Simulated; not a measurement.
# Sr2C (model cell, started as cuprite): phonon inputs changed

Wanted: the effect of changed and faulty phonon settings on Sr2C (model cell, started as cuprite).

Method: DFT PBE, scalar-relativistic, plane waves, PAW.

Most raw output is cut from this account.

The structure was built from a prototype and need not be the compound's stable phase.

### 1. Set-up

It takes space group Pn-3m (No. 224, cubic). Conventional cell: a = 5.991 Å, b = 5.991 Å, c = 5.991 Å, α = 90.00°, β = 90.00°, γ = 90.00°. Nearest to C lie 4 Sr at 2.59 Å. Nearest to Sr lie 2 C at 2.59 Å. Farther neighbours are not listed.

### 2. Modes at Γ

The cell comes from relaxations at this level that are not shown. The zone centre is the only wavevector solved here; it holds the modes that light can see, as far as symmetry allows. No field response is asked, since the mesh shows no gap.

File input.yaml:

```yaml
crystal:
  lattice:
    - [5.9912354486, 0.0, 0.0]
    - [0.0, 5.9912354486, 0.0]
    - [0.0, 0.0, 5.9912354486]
  atoms:
    - { symbol: C, position: [0.0, 0.0, 0.0] }
    - { symbol: C, position: [0.5, 0.5, 0.5] }
    - { symbol: Sr, position: [0.25, 0.25, 0.25] }
    - { symbol: Sr, position: [0.75, 0.75, 0.25] }
    - { symbol: Sr, position: [0.75, 0.25, 0.75] }
    - { symbol: Sr, position: [0.25, 0.75, 0.75] }
kpoints:
  mp_grid: { grid: [6, 6, 6] }
hamiltonian:
  xc: pbe
scf:
  occupations: { method: methfessel_paxton, width: 0.15 }
output:
  eigenvalues: true
phonons:
  method: dfpt
```

The run is started by

```bash
$ dft run input.yaml --threads 8 --pin off --max-ram 14336MiB --backend cpu --events-out ev --progress --plain --runs-dir out
```

Elapsed: 23 s, on 8 threads of Arm Neoverse V1, shared host; peak memory 1.8 GiB; 2.9 min of CPU time.

Numbers from this step:

| Property | Result |
| --- | --- |
| volume per atom | 35.84 Å³ |
| gap on the k-mesh | 0 eV |
| sum-rule residual before enforcement | 6.59e-5 eV/Å² |
| point group | m-3m |
| highest optical mode at the zone centre (no LO-TO term) | 320.0 cm⁻¹ |
| lowest optical zone-centre mode | -91.88 cm⁻¹ |

Patterns of degenerate modes are one choice out of their space. The modes at Γ (shares of kinetic energy by element, %) (negative means imaginary):

```
mode  frequency (cm⁻¹)  symmetry  C %  Sr %
   1             -91.9       T1u   22    78
   2             -91.9       T1u   22    78
   3             -91.9       T1u   22    78
   4               0.0  acoustic    6    94
   5               0.0  acoustic    6    94
   6               0.0  acoustic    6    94
   7              66.7       T2u    0   100
   8              66.7       T2u    0   100
   9              66.7       T2u    0   100
  10             106.2        Eu    0   100
  11             106.2        Eu    0   100
  12             148.9       A2u    0   100
  13             288.5       T1u   71    29
  14             288.5       T1u   71    29
  15             288.5       T1u   71    29
  16             320.0       T2g  100     0
  17             320.0       T2g  100     0
  18             320.0       T2g  100     0
```

Displacements in mode 1 (-91.9 cm⁻¹), the largest set to 1:
```
C1   0.00  0.23 -1.00
C2   0.00  0.23 -1.00
Sr3 -0.26 -0.36  0.15
Sr4  0.42  0.33 -0.01
Sr5 -0.42  0.33 -0.01
Sr6  0.26 -0.36  0.15
```

Displacements in mode 11 (106.2 cm⁻¹), the largest set to 1:
```
C1   0.00  0.00  0.00
C2   0.00  0.00  0.00
Sr3 -0.27  1.00 -0.73
Sr4  0.27 -1.00 -0.73
Sr5  0.27  1.00  0.73
Sr6 -0.27 -1.00  0.73
```

Before it was imposed, the acoustic sum rule was missed by 6.6e-5 eV/Å². Small misses are needed for a sound result but don't prove that mesh and cutoff are converged. The lowest optical mode is imaginary, 91.9i cm⁻¹, so the energy falls along it.

### 3. Test: field response on

The change under test: field response on. The response to a static field needs a gap. Against the base run the input also has a cap on SCF iterations.

input.yaml: that of step 2 with these lines changed.

```diff
@@ -18,2 +18,3 @@
   occupations: { method: methfessel_paxton, width: 0.15 }
+  max_iter: 70
 output:
@@ -22 +23,3 @@
   method: dfpt
+  dielectric: true
+  rigid_motions: translations
```

It took 4.7 s on 8 threads; peak memory 0.83 GiB.

The run ended with an error after its SCF cycle had converged; no result of it is taken.

The fault put into the input: a field response asked of a metal.

### 4. Test: SCF threshold 1e-07 eV

The change under test: SCF threshold 1e-07 eV. Left out, the threshold of a response run is 1e-10 eV or tighter, since second derivatives need a tighter ground state than energies do; the typed value is looser. Against the base run the input also has a 1×1×1 q mesh.

input.yaml, the sections that differ from step 3:

```yaml
scf:
  occupations: { method: methfessel_paxton, width: 0.15 }
  convergence: { dr2_threshold: 1.0e-07 }
phonons:
  method: dfpt
  qmesh: [1, 1, 1]
  temperatures: { t_max: 1000, t_step: 50 }
  qpath:
    path:
      - [[0.0, 0.0, 0.0], [0.0, 0.5, 0.0], [0.5, 0.5, 0.0], [0.0, 0.0, 0.0], [0.5, 0.5, 0.5], [0.0, 0.5, 0.0]]
      - [[0.5, 0.5, 0.5], [0.5, 0.5, 0.0]]
    npoints: 10
# crystal, kpoints, hamiltonian, output: as in step 3
```

It took 26 s on 8 threads; peak memory 1.8 GiB; 3.2 min of CPU time.

This step gave:

| Property | Result |
| --- | --- |
| sum-rule residual before enforcement | 0.002889 eV/Å² |
| lowest mode on the q mesh (acoustic modes at Γ apart) | -91.88 cm⁻¹ |
| highest frequency at a solved wavevector (no LO-TO term at Γ) | 320.0 cm⁻¹ |

Frequencies (cm⁻¹) solved at each irreducible wavevector; negative means imaginary. Frequencies by wavevector, by row:

```
q in reciprocal lattice units  star  mode 1  mode 2  mode 3  mode 4  mode 16  mode 17  mode 18
                        0 0 0     1   -91.9   -91.9   -91.9       0      320      320      320
```

Patterns of degenerate modes are one choice out of their space. Modes at Γ, with each element's share of the kinetic energy (negative means imaginary):

(Unchanged from step 2.)

With SCF threshold 1e-07 eV the modes at Γ move by less than 0.1 cm⁻¹.

### 5. What came out

* highest optical mode at the zone centre (no LO-TO term), base: 320 cm⁻¹
* lowest optical zone-centre mode, base: -91.9 cm⁻¹
* highest optical mode at the zone centre (no LO-TO term), SCF threshold 1e-07 eV: 320 cm⁻¹
* lowest optical zone-centre mode, SCF threshold 1e-07 eV: -91.9 cm⁻¹

What this shows: With field response on the run ended with an error: a field response asked of a metal. With SCF threshold 1e-07 eV the modes at Γ move by less than 0.1 cm⁻¹. The base run itself has imaginary modes: it ran to its end, but the structure is not a minimum. With no gap, or one that is small against the smearing, the frequencies hang on the k mesh and the smearing, most of all near Kohn anomalies. The starting cell was built on a prototype and not taken from a measurement, so the phase need not exist. These are harmonic frequencies at zero temperature: anharmonic shifts, linewidths and thermal expansion are left out.

[Logs are printed without paths, hosts, clocks, repeated set-up lines and the standing remarks that a program may print on its own settings, such as how far it seeks lower states.]

[Hosts, paths, dates, database ids (printed as entryN), source tags and the programs' standing remarks are cut or masked in the printed files.]
